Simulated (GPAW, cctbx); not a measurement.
## Ag under hydrostatic strain (PBE): the 111 structure factor

Question: how do the X-ray and electron structure factors of 111 follow the lattice constant, and does the bonding part keep its size?

Ag (Fm-3m, 4 atoms in the cube) is run at 7 fixed lattice constants; settings at the smallest: PBE, 600 eV, 13×13×13 k-points, Fermi–Dirac width 0.1 eV. All densities: GPAW, PBE, all-electron density rebuilt from PAW, static atoms, no spin–orbit coupling; “free” means superposed spherical PBE atoms. F and V are absolute values.

| a (Å) | d (Å) | F free (e) | F crystal (e) | ΔF (e) | V free (V) | V crystal (V) | Δρ at the bond midpoint (e/Å³) |
| --- | --- | --- | --- | --- | --- | --- | --- |
| 3.9840 | 2.3002 | 148.15 | 147.59 | -0.56 | 15.282 | 15.496 | +0.03 |
| 4.0463 | 2.3361 | 148.95 | 148.40 | -0.55 | 14.745 | 14.952 | +0.03 |
| 4.1500 | 2.3960 | 150.23 | 149.70 | -0.53 | 13.904 | 14.099 | +0.02 |
| 4.2039 | 2.4271 | 150.88 | 150.36 | -0.52 | 13.492 | 13.680 | +0.02 |
| 4.2579 | 2.4583 | 151.50 | 151.00 | -0.51 | 13.095 | 13.277 | +0.02 |
| 4.3160 | 2.4918 | 152.16 | 151.67 | -0.49 | 12.685 | 12.859 | +0.02 |

**Problem.** Fit |V(111)| of the crystal against a and predict it at a = 4.1002 Å.

Take x = a − 4.2. Least squares by hand for |V| = A + B·x, n = 6: Σx = -0.24190, Σy = 84.3630, Σx² = 0.089603, Σxy = -4.0365. B = (nΣxy − ΣxΣy)/(nΣx² − (Σx)²) = -7.9553, A = (Σy − BΣx)/n = 13.7398. Residuals: +0.038, -0.011, -0.039, -0.029, -0.002, +0.042 V.

At x = -0.0998 the line gives 14.534 V.

A parabola through the same points has an x² coefficient of +2.8395 (r.m.s. residual 0.001, against 0.031 for the line) and gives 14.502 V.

The withheld run gives 14.500 V: the line misses by +0.034 and the parabola by +0.002 V, on a range of 2.637 V across the series. Its full row: a (Å) 4.1002, d (Å) 2.3673, F free (e) 149.62, F crystal (e) 149.09, ΔF (e) -0.54, V free (V) 14.300, V crystal (V) 14.500, Δρ at the bond midpoint (e/Å³) +0.02.

|V| falls by 0.330 V, or 2.3 %, for each per cent of expansion. The bonding part ΔF goes from -0.56 e at the smallest cell to -0.49 e at the largest, so it shrinks as the cell expands. In V it is worth +1.4 to +1.4 %.

Wall times in the study that this comes from, which may hold more runs than are used here (Ag), on shared hosts:

| program | run | level | atoms | k-mesh | cutoff | hardware | runs | wall time |
| --- | --- | --- | --- | --- | --- | --- | --- | --- |
| GPAW | SCF and density | PBE | 1 | 13×13×13 | 600 eV | 4 MPI ranks of Arm Neoverse V2 | 2 | 5.3 to 6.9 s each |
| cctbx | structure factors | – | – | – | – | 1 thread of Arm Neoverse V2 | 7 | 0.24 to 0.27 s each |
| GPAW | SCF and density | PBE | 1 | 12×12×12 | 600 eV | 4 MPI ranks of Arm Neoverse V2 | 5 | 5.8 to 6.3 s each |

Each time is that of one step. Some steps read the files of earlier runs, which need not all be listed here.
